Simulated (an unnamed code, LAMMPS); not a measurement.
# Amorphous Si0.40C0.60 (202 atoms): from LDA to hybrid functionals

What does exact exchange change in amorphous Si0.40C0.60 (202 atoms)?

Main program and level: unnamed code; Kohn-Sham DFT, PBE, PAW (set soft_2), plane waves.

Most raw output is cut from this account.

In doubt: the hybrid run may have settled on a false gap or state (step 4), so the values of those runs are not to be relied on.

### 1. The starting structure

The cell holds 202 atoms: 81 Si and 121 C. Cell: a = 12.910 Å, b = 12.910 Å, c = 12.910 Å, α = 90.0°, β = 90.0°, γ = 90.0°. 202 atoms (81 Si, 121 C) placed at random at 2.88 g/cm³, melted at 4500 K for 10 ps at fixed volume with the Erhart-Albe potential (Erhart and Albe, Phys. Rev. B 71, 035211 (2005)). Quenched from 4500 K to 700 K at 100 K/ps and fixed volume, held 5 ps, then minimised at fixed cell.

Limits known from the start: The quench rate of 100 K/ps is orders of magnitude faster than experiment, which tends to freeze in extra defects. The starting topology of bonds comes from the classical model, and needn't be the one that DFT or experiment would give. Sampling is at Γ alone, for a cell whose shortest periodic width is 13 Å.

### 2. The classical run that made the cell

A classical potential makes the cell.

This step: classical MD, Erhart-Albe potential (Erhart and Albe, Phys. Rev. B 71, 035211 (2005)) (LAMMPS 22 Jul 2025 - Update 4).

Input file in.lmp:

```
# melt-quench of Si81C121
units metal
atom_style atomic
boundary p p p
region box block 0 12.9103 0 12.9103 0 12.9103
create_box 2 box
mass 1 28.0850   # Si
mass 2 12.0110   # C
create_atoms 1 random 81 179359 NULL overlap 1.58 maxtry 2000
create_atoms 2 random 121 179366 NULL overlap 1.58 maxtry 2000
pair_style tersoff
pair_coeff * * SiC_Erhart-Albe.tersoff Si C
neigh_modify delay 0 every 1 check yes
thermo_style custom step time temp pe press density
thermo_modify norm yes
timestep 0.0005
thermo 100
min_style cg
minimize 1e-4 1e-4 200 2000
reset_timestep 0
velocity all create 4500 179360 mom yes dist gaussian
fix lim all nve/limit 0.05
fix lan all langevin 4500 4500 0.05 179361 zero yes
thermo 500
run 1000 post no
unfix lim
unfix lan
thermo 3333
fix md all nvt temp 4500 4500 0.05
run 20000 post no
unfix md
thermo 7600
fix md all nvt temp 4500 700 0.05
run 76000 post no
unfix md
thermo 5000
fix md all nvt temp 700 700 0.05
run 10000 post no
unfix md
thermo 100
min_style cg
minimize 0 1e-3 2000 20000
write_dump all custom glass.dump id type xs ys zs modify sort id
```

On the command line:

```bash
$ lmp -in in.lmp -log none -nocite
```

### 3. Plane-wave single point

The first run fixes the reference, at a cutoff of 420 eV.

Input file input.yaml:

```yaml
crystal:
  lattice:
    - [12.9103, 0.0, 0.0]
    - [0.0, 12.9103, 0.0]
    - [0.0, 0.0, 12.9103]
  atoms:
    - { symbol: Si, position: [0.20006, 0.23198, 0.22021] }
    - { symbol: Si, position: [0.92919, 0.87538, 0.18492] }
    - { symbol: Si, position: [0.60734, 0.51675, 0.28989] }
    - { symbol: Si, position: [0.58834, 0.83175, 0.91888] }
    - { symbol: Si, position: [0.30576, 0.21157, 0.9869] }
    - { symbol: Si, position: [0.5668, 0.56344, 0.96047] }
    - { symbol: Si, position: [0.03474, 0.47972, 0.62998] }
    - { symbol: Si, position: [0.38915, 0.81564, 0.05268] }
    - { symbol: Si, position: [0.53731, 0.73855, 0.37155] }
    - { symbol: Si, position: [0.60251, 0.87468, 0.60118] }
    - { symbol: Si, position: [0.39132, 0.8734, 0.23325] }
    - { symbol: Si, position: [0.34064, 0.0356, 0.28225] }
    - { symbol: Si, position: [0.0826, 0.72728, 0.01656] }
    - { symbol: Si, position: [0.85273, 0.24678, 0.84477] }
    - { symbol: Si, position: [0.03856, 0.25757, 0.05826] }
    - { symbol: Si, position: [0.6888, 0.08518, 0.6235] }
    - { symbol: Si, position: [0.45472, 0.03905, 0.01939] }
    - { symbol: Si, position: [0.86066, 0.18227, 0.50715] }
    - { symbol: Si, position: [0.40452, 0.79176, 0.48973] }
    - { symbol: Si, position: [0.74373, 0.57712, 0.93785] }
    - { symbol: Si, position: [0.40721, 0.42745, 0.17786] }
    - { symbol: Si, position: [0.45396, 0.43965, 0.4414] }
    - { symbol: Si, position: [0.66887, 0.37895, 0.07934] }
    - { symbol: Si, position: [0.18299, 0.59099, 0.84521] }
    - { symbol: Si, position: [0.94138, 0.69555, 0.60506] }
    - { symbol: Si, position: [0.49206, 0.0461, 0.73446] }
    - { symbol: Si, position: [0.1684, 0.71384, 0.61901] }
    - { symbol: Si, position: [0.4554, 0.41588, 0.95177] }
    - { symbol: Si, position: [0.12208, 0.49593, 0.38194] }
    - { symbol: Si, position: [0.01191, 0.66184, 0.17868] }
    - { symbol: Si, position: [0.2618, 0.58208, 0.45714] }
    - { symbol: Si, position: [0.09448, 0.11631, 0.31508] }
    [... 164 atom lines left out ...]
    - { symbol: C, position: [0.12326, 0.85065, 0.2721] }
    - { symbol: C, position: [0.12188, 0.94306, 0.63972] }
    - { symbol: C, position: [0.78456, 0.15837, 0.05124] }
    - { symbol: C, position: [0.26971, 0.25512, 0.70894] }
    - { symbol: C, position: [0.63234, 0.23448, 0.77889] }
    - { symbol: C, position: [0.38801, 0.36721, 0.54432] }
kpoints:
  mp_grid: { grid: [1, 1, 1] }
hamiltonian:
  xc: pbe
scf:
  occupations: { method: fermi_dirac, width: 0.05 }
output:
  forces: true
  stress: true
  populations: true
  dos:
    method: { smearing: { sigma: 0.08 } }
    de: 0.1
    projected: { site_lists: { C: [C], Si: [Si] } }
  eigenvalues: true
  write_density: true
  write_potential: true
  volumetric_format: npy
```

On the command line:

```bash
$ dft run input.yaml --threads 4 --pin off --max-ram 15872MiB --backend cpu --events-out ev --progress --plain --runs-dir out
```

It took 78 s on 4 threads of Arm Neoverse V1, shared host; peak memory 3.3 GiB.

The run gave:

* free energy: -81720.1097 eV
* free energy per atom: -404.5550 eV/atom
* SCF cycles: 10
* pressure: 4.468 GPa
* r.m.s. force component: 0.8309 eV/Å
* longest force: 3.461 eV/Å
* Fermi energy: 9.407 eV
* levels partly filled by over 2 per cent: 10
* spilling of the projection: 0.01015

The r.m.s. force component of 0.83 eV/Å and the pressure of 4.5 GPa set the scale for the differences below.

### 4. Functional HSE06

HSE06 mixes in a quarter of exact exchange at short range, which counters self-interaction, at a higher cost.

This step: Kohn-Sham DFT, HSE06, PAW (set soft_2), plane waves (unnamed code).

Changes to input.yaml since step 3:

```diff
@@ -10,3 +10,3 @@
 hamiltonian:
-  xc: pbe
+  xc: hse06
 scf:
@@ -22,4 +22 @@
   eigenvalues: true
-  write_density: true
-  write_potential: true
-  volumetric_format: npy
```

Wall time 26 min (4 threads); peak memory 11 GiB.

The program notes that the gap was narrow in the semilocal warm-up, the exchange threshold is loose for the stress and the SCF threshold is loose for the stress.

Forces differ from the reference by 168 meV/Å r.m.s., 20 % of their size; the pressure by -4.2 GPa. It took 26 min and 30 cycles; the reference's time can't be set against it, since the two runs asked for unlike analyses.

Read from the output:

| Item | Value |
| --- | --- |
| free energy | -81748.2414 eV |
| free energy per atom | -404.6943 eV/atom |
| SCF cycles | 30 |
| pressure | 0.2435 GPa |
| r.m.s. force component | 0.9504 eV/Å |
| longest force | 4.041 eV/Å |
| Fermi energy | 9.359 eV |
| levels partly filled by over 2 per cent | 6 |
| spilling of the projection | 0.01056 |

Length of the force by element:

```tsv
element	coordination	atoms	mean length of the force (eV/Å)	spread	least	most
C	all	121	1.66	0.870	0.148	4.04
Si	all	81	1.12	0.506	0.178	2.47
```

Löwdin charges by element (they lack the spilled electrons, 0.042 e an atom on average):

```tsv
element	coordination	atoms	mean charge (e)	spread	least	most
C	all	121	-0.351	0.230	-0.947	0.106
Si	all	81	0.629	0.208	0.115	1.06
```

Density of states as counts of states in windows of 1 eV (from the Fermi level), total and the larger projections:

```tsv
from (eV)	to (eV)	total	C p	Si p	Si s	C s
-10	-9	46.8	27.6	7.1	8.3	3.4
-9	-8	54.9	35.0	9.3	7.2	3.1
-8	-7	59.6	38.3	12.1	5.9	2.9
-7	-6	59.2	37.4	14.4	4.5	2.6
-6	-5	58.9	35.7	16.4	4.1	2.3
-5	-4	55.8	31.0	18.8	3.3	2.0
-4	-3	55.3	28.7	20.9	2.9	1.9
-3	-2	51.8	26.1	20.5	2.4	1.8
-2	-1	45.7	22.1	18.2	2.2	1.9
-1	0	35.7	19.1	11.3	2.0	1.7
0	1	34.1	17.4	10.9	2.2	1.7
1	2	35.7	13.9	13.5	2.9	2.5
2	3	44.5	14.7	16.1	4.7	3.5
3	4	54.5	13.8	20.5	6.6	4.8
4	5	60.6	13.4	22.8	7.4	5.3
```

The curve was stored every 0.10 eV, coarse against its broadening of 0.08 eV, so these counts are rough.

Between -21 and -10 eV lie 286 more states.

The levels nearest the highest filled one (over half full), pooled over k-points and spins:

```tsv
level less the highest filled one (eV)	occupation
-0.293	1.99
-0.237	1.98
-0.206	1.97
-0.141	1.89
-0.0905	1.72
0	1.01
0.019	0.824
0.057	0.494
0.163	0.076
0.208	0.031
0.319	0.003
0.352	0.002
```

### 5. Functional r2SCAN (500 eV)

The meta-GGA r2SCAN uses the kinetic energy density as well as the density and its gradient. Besides, the cutoff goes from 420 to 500 eV.

This step: Kohn-Sham DFT, r2SCAN, PAW (set soft_2), plane waves (unnamed code).

Changes to input.yaml since step 4:

```diff
@@ -10,3 +10,3 @@
 hamiltonian:
-  xc: hse06
+  xc: r2scan
 scf:
```

It took 2.7 min on 4 threads; peak memory 6.3 GiB; 11 min of CPU time.

Forces differ from the reference by 109 meV/Å r.m.s., 13 % of their size; the pressure by -2.1 GPa. It took 2.7 min and 13 cycles; the reference's time can't be set against it, since the two runs asked for unlike analyses.

### 6. Functional LDA

LDA has no gradient correction and tends to overbind.

This step: Kohn-Sham DFT, LDA, PAW (set soft_2), plane waves (unnamed code).

Changes to input.yaml since step 5:

```diff
@@ -10,3 +10,3 @@
 hamiltonian:
-  xc: r2scan
+  xc: lda
 scf:
```

The job ended after 70 s (4 threads; peak memory 3.1 GiB).

Forces differ from the reference by 98 meV/Å r.m.s., 12 % of their size; the pressure by -7.2 GPa.

### 7. Functional PBEsol

PBEsol restores the gradient expansion of exchange for slowly varying densities and usually gives shorter bonds in solids than PBE.

This step: Kohn-Sham DFT, PBEsol, PAW (set soft_2), plane waves (unnamed code).

Changes to input.yaml since step 6:

```diff
@@ -10,3 +10,3 @@
 hamiltonian:
-  xc: lda
+  xc: pbesol
 scf:
```

Elapsed: 73 s, on 4 threads; peak memory 3.4 GiB; 4.8 min of CPU time.

Forces differ from the reference by 47 meV/Å r.m.s., 5.6 % of their size; the pressure by -3.4 GPa.

### 8. Changed: crystal.symmetry.detect = false

Changed here: crystal.symmetry.detect = false.

This step: Kohn-Sham DFT, PBE, PAW (set soft_2), plane waves (unnamed code).

Changes to input.yaml since step 7:

```diff
@@ -7,2 +7,3 @@
     [... the 202 atom lines of step 3 ...]
+  symmetry: { detect: false }
 kpoints:
@@ -10,3 +11,3 @@
 hamiltonian:
-  xc: pbesol
+  xc: pbe
 scf:
@@ -16,5 +17,5 @@
   stress: true
-  populations: true
+  populations: intrinsic
   dos:
-    method: { smearing: { sigma: 0.08 } }
+    method: { smearing: { sigma: 0.15 } }
     de: 0.1
```

It took 72 s on 4 threads; peak memory 3.4 GiB; 4.7 min of CPU time.

Forces differ from the reference by 0 meV/Å r.m.s., 1.0e-4 % of their size.

### 9. All settings compared

Differences are against the plane-wave reference (Kohn-Sham DFT, PBE, PAW (set soft_2), plane waves), whose r.m.s. force component is 0.831 eV/Å. Times are for 4 threads of Arm Neoverse V1, shared host. The reference's time includes grids, which some other runs skip.

```tsv
run	Δ force, r.m.s. (meV/Å)	share of r.m.s. force (%)	Δ pressure (GPa)	cycles	time	host memory (GiB)
reference	-	-	-	10	78 s	3.3
functional HSE06	168	20.2	-4.22	30	26 min	11
functional r2SCAN (500 eV)	109	13.1	-2.09	13	2.7 min	6.3
functional LDA	97.9	11.8	-7.20	10	70 s	3.1
functional PBEsol	46.8	5.63	-3.43	10	73 s	3.4
crystal.symmetry.detect = false	0	1.0e-4	0	10	72 s	3.4
```

### 10. The reference in detail

With the settings judged, the reference run is read for its physics.

Length of the force by element:

```tsv
element	coordination	atoms	mean length of the force (eV/Å)	spread	least	most
C	all	121	1.45	0.730	0.156	3.46
Si	all	81	1.01	0.468	0.166	2.18
```

Löwdin charges by element (they lack the spilled electrons, 0.041 e an atom on average):

```tsv
element	coordination	atoms	mean charge (e)	spread	least	most
C	all	121	-0.341	0.220	-0.919	0.0914
Si	all	81	0.611	0.200	0.116	1.03
```

States in the cell by windows of 1 eV, zero at the Fermi level; the larger projections on atomic orbitals stand beside the total:

```tsv
from (eV)	to (eV)	total	C p	Si p	Si s	C s
-10	-9	44.5	22.1	6.6	9.7	5.9
-9	-8	52.6	29.8	7.9	10.1	4.5
-8	-7	58.5	36.4	9.8	8.3	3.6
-7	-6	65.4	41.7	13.3	6.6	3.5
-6	-5	65.5	40.9	16.1	5.1	3.0
-5	-4	64.8	38.7	18.4	4.5	2.7
-4	-3	63.5	34.3	22.3	3.8	2.4
-3	-2	62.2	32.2	23.6	3.2	2.3
-2	-1	58.1	28.5	23.3	2.8	2.3
-1	0	47.2	24.9	15.8	2.6	2.3
0	1	45.3	23.1	14.7	2.9	2.4
1	2	45.5	18.0	16.3	4.0	3.3
2	3	51.6	15.7	19.1	6.0	4.4
3	4	61.5	15.0	23.0	7.7	5.7
4	5	70.7	15.5	26.8	8.5	6.2
```

The curve was stored every 0.10 eV, coarse against its broadening of 0.08 eV, so these counts are rough.

Between -19 and -10 eV lie 223 more states.

The levels nearest the highest filled one (over half full), pooled over k-points and spins:

```tsv
level less the highest filled one (eV)	occupation
-0.171	1.95
-0.140	1.91
-0.0858	1.76
-0.0576	1.62
-0.0321	1.44
0	1.15
0.0224	0.923
0.0355	0.794
0.115	0.237
0.130	0.18
0.219	0.033
0.225	0.029
```

Valence density in the bc plane at fractional x = 0.296, with atoms of Si and C within 0.2 Å of it. It is the smooth field of the valence electrons, not physical close to the nuclei.

Values in e/Å³, 13 rows by 16 columns, each cell a mean:
```
0.7 0.3 0.5 0.4 0.3 0.3 0.3 0.2 0.1 0.1 0.1 0.1 0.1 0.7 1.5 1.1
1.4 1.5 1.2 0.5 0.1 0.1 0.2 0.1 0.1 0.2 0.2 0.1 0.3 0.4 0.4 0.4
1.0 0.7 0.4 0.4 0.4 0.2 0.2 0.1 0.2 1.1 1.2 0.3 0.3 0.6 0.5 0.3
0.3 0.3 0.2 0.8 1.3 0.5 0.5 0.3 0.2 0.8 1.5 0.5 0.3 1.2 1.4 0.6
0.6 1.3 1.0 1.4 0.8 0.3 0.5 0.4 0.8 1.3 1.5 0.8 0.2 0.4 0.4 0.2
0.8 1.6 1.0 1.0 0.4 0.1 0.2 0.2 0.8 1.4 0.4 0.1 0.1 0.1 0.0 0.1
1.4 0.9 0.1 0.1 0.1 0.1 0.1 0.1 0.3 0.4 0.3 0.2 0.6 0.3 0.1 0.3
0.3 0.2 0.1 0.1 0.3 0.3 0.2 0.2 0.5 0.4 0.2 0.4 1.5 0.8 0.1 0.1
0.4 0.2 0.1 0.2 0.3 0.3 0.8 1.0 0.6 0.3 0.2 0.6 1.6 0.6 0.1 0.3
0.4 0.5 0.4 0.2 0.3 0.2 0.7 1.2 0.4 0.2 0.2 0.4 0.9 0.4 0.2 0.3
0.3 1.2 1.4 0.3 0.1 0.1 0.1 0.2 0.2 0.3 0.2 0.1 0.1 0.1 0.1 0.1
0.1 0.5 0.7 0.3 0.1 0.1 0.3 0.4 0.4 0.3 0.3 0.1 0.1 0.1 0.1 0.1
0.2 0.1 0.3 0.3 0.4 0.4 0.7 0.9 0.5 0.2 0.3 0.1 0.1 0.5 0.8 0.4
```
Columns run along b (12.9 Å), rows up along c (12.9 Å). Atoms in or near the plane, at fractional coordinates: Si at (0.21, 0.99), Si at (0.59, 0.07), Si at (0.31, 0.35), C at (0.77, 0.30), C at (0.44, 0.29), C at (0.78, 0.42), C at (0.86, 0.71), C at (0.57, 0.59), C at (0.09, 0.60), C at (0.20, 0.61), C at (0.89, 0.97), C at (0.04, 0.50), C at (0.65, 0.67), C at (0.12, 0.17) and more.

Electrostatic potential energy in the bc plane at fractional x = 0.296, with atoms of Si and C within 0.2 Å of it. With pseudopotentials it is smooth inside the atoms' cores, unlike the true potential.

Ten even steps from '0' (-55 eV) to '9' (12 eV), each cell a mean:
```
7999985112688878999999999999999710277
7889987667899999999999999999998865786
7326745899999999999999999999865578999
6004756899999999999999889999853368999
8668999999999999999997215999976789998
4479999987789999999997104899998656885
0158999962279998888999755799997202762
4578899865589987557999720179998646885
8862376226899986457864553589999999999
9840165115999998889820279999999999999
8655788778999999999965689999999999999
4005999999999999999976679999999999999
7337999999999999999852258999768999999
9999999999877899999864468997103899999
9999999998411489999888889998436999999
8788999997300378678899999996337999999
6447999998755785016999999984005999998
6457999999999996337999999998568999998
8887558999999999889999999999999999999
9984005999999999999999999999999999999
9997458999999999999987679999999999999
9999999999999999999851137999999999999
9999998667898878778841027999999999999
9999985102688667889986578999999863689
```
Columns run along b (12.9 Å; values clipped at the 3rd and 97th percentile), rows up along c (12.9 Å). Atoms in or near the plane, at fractional coordinates: Si at (0.21, 0.99), Si at (0.59, 0.07), Si at (0.31, 0.35), C at (0.77, 0.30), C at (0.44, 0.29), C at (0.78, 0.42), C at (0.86, 0.71), C at (0.57, 0.59), C at (0.09, 0.60), C at (0.20, 0.61), C at (0.89, 0.97), C at (0.04, 0.50), C at (0.65, 0.67), C at (0.12, 0.17) and more.

Mean Löwdin charges: C -0.34, Si +0.61 e (they miss 1.0 % of the electrons, so they add up to more than the cell's charge). Within 0.4 eV of the Fermi level the largest share is C p (56 % of the projected weight).

### 11. Local order

These statistics describe the geometry on which the runs were made.

Density 2.88 g/cm³, 10.65 Å³ an atom.

g(r), total and by pair (bins of 0.1 Å):

```tsv
r (Å)	total	C-C	C-Si	Si-Si
1.35	0.00	0.00	0.00	0.00
1.45	2.86	7.98	0.00	0.00
1.55	1.42	3.95	0.00	0.00
1.65	0.03	0.09	0.00	0.00
1.75	0.21	0.00	0.45	0.00
1.85	1.86	0.00	3.87	0.00
1.95	1.91	0.00	3.98	0.00
2.05	0.42	0.00	0.88	0.00
2.15	0.02	0.00	0.04	0.00
2.25	0.20	0.00	0.04	1.12
2.35	0.56	0.17	0.00	3.13
2.45	0.75	1.55	0.00	1.22
2.55	1.10	2.46	0.34	0.32
2.65	0.70	0.86	0.82	0.00
2.75	1.03	0.47	1.79	0.00
2.85	1.26	0.52	2.23	0.00
2.95	1.80	0.92	1.87	3.56
3.05	1.37	1.05	1.43	1.90
3.15	1.18	1.23	0.88	1.99
3.25	1.10	1.13	0.86	1.73
3.35	1.21	1.04	1.21	1.59
3.45	1.18	1.12	1.25	1.10
3.55	1.03	0.89	1.07	1.20
3.65	1.17	1.42	1.09	0.82
3.75	0.85	1.07	0.76	0.67
3.85	0.87	0.98	0.85	0.66
3.95	0.91	0.88	1.01	0.70
4.05	0.88	0.82	1.04	0.54
4.15	0.91	0.87	0.87	1.12
4.25	0.89	0.90	0.87	0.92
4.35	0.91	1.13	0.81	0.74
4.45	0.86	1.00	0.82	0.63
4.55	0.94	1.09	0.88	0.78
4.65	0.92	1.08	0.88	0.68
4.75	1.04	1.06	1.08	0.88
4.85	1.05	1.06	1.08	0.95
4.95	1.02	0.93	1.03	1.21
5.05	0.97	0.94	0.98	1.05
5.15	0.96	0.92	0.98	1.04
5.25	0.98	0.88	1.00	1.12
5.35	1.02	0.97	0.99	1.22
5.45	0.99	0.95	0.98	1.07
5.55	1.10	1.12	1.06	1.15
5.65	1.08	0.97	1.16	1.09
```

Local excerpt of 14 atoms (numbers count through the whole input) about C148, which bears the longest force; x, y, z are measured from there.

```tsv
atom	x	y	z	distance (Å)	Löwdin charge (e)	Fx	Fy	Fz (eV/Å)
C148	0.00	0.00	0.00	0.00	-0.27	0.95	-3.20	0.91
C128	0.24	1.41	0.20	1.44	-0.14	-0.80	0.28	0.55
C154	1.15	-0.88	0.16	1.46	-0.24	-1.52	2.30	-1.02
Si43	-1.79	-0.61	0.10	1.90	0.75	0.11	0.31	-0.13
C191	1.11	1.82	-0.94	2.33	-0.62	2.34	0.46	-1.02
C127	0.75	1.65	1.61	2.42	0.03	1.24	-0.66	0.13
Si65	0.96	0.48	-2.37	2.60	0.54	-0.76	0.23	0.09
C160	2.56	-0.59	-0.25	2.64	-0.36	0.35	0.13	1.49
Si54	0.73	-2.61	0.45	2.75	0.45	0.67	-1.03	0.48
Si22	-1.39	2.49	0.39	2.87	0.83	-0.17	0.12	1.30
C90	-2.28	0.10	1.78	2.90	-0.36	-0.98	-0.28	-0.58
C166	1.56	0.69	2.41	2.95	-0.29	-1.10	1.44	-0.24
Si72	-0.85	-0.53	2.89	3.06	0.61	-0.54	-0.98	0.63
Si77	0.10	-2.38	-1.94	3.07	0.50	-1.18	1.06	0.40
```

### 12. Summary of results

```json
{
 "free energy per atom": "-404.5550 eV/atom",
 "pressure": "4.468 GPa",
 "r.m.s. force component": "0.8309 eV/Å",
 "wall time of the 6 DFT runs": "34 min"
}
```

What this shows: Of the numerical variants, crystal.symmetry.detect = false (1.0e-4 %) stays within 1 % of the reference. The doubt told above concerns functional HSE06 (20 %). Among the changes of functional, dispersion, potentials or spin set against this reference that can be judged, functional r2SCAN (500 eV) moves the forces most, by 109 meV/Å r.m.s. (13 %). Left aside here: functional HSE06 (168 meV/Å).

10 levels are partly filled, by over 2 % (at Γ alone): no clear gap opens at this level. Levels of broken or missing bonds inside a gap of the host would look the same.

Caveats: The geometry was minimised with a classical potential after classical dynamics and isn't relaxed at this level: its force components are 0.83 eV/Å r.m.s. The stress is far from hydrostatic: its diagonal is 3.3, 2.9, 7.2 GPa, compression counted positive. The pressure of 4.5 GPa belongs to a cell and atoms that aren't relaxed at this level.

[Logs are printed without paths, hosts, clocks, repeated set-up lines and the standing remarks that a program may print on its own settings, such as how far it seeks lower states.]

[Hosts, paths, dates, database ids (printed as entryN), source tags and the programs' standing remarks are cut or masked in the printed files.]
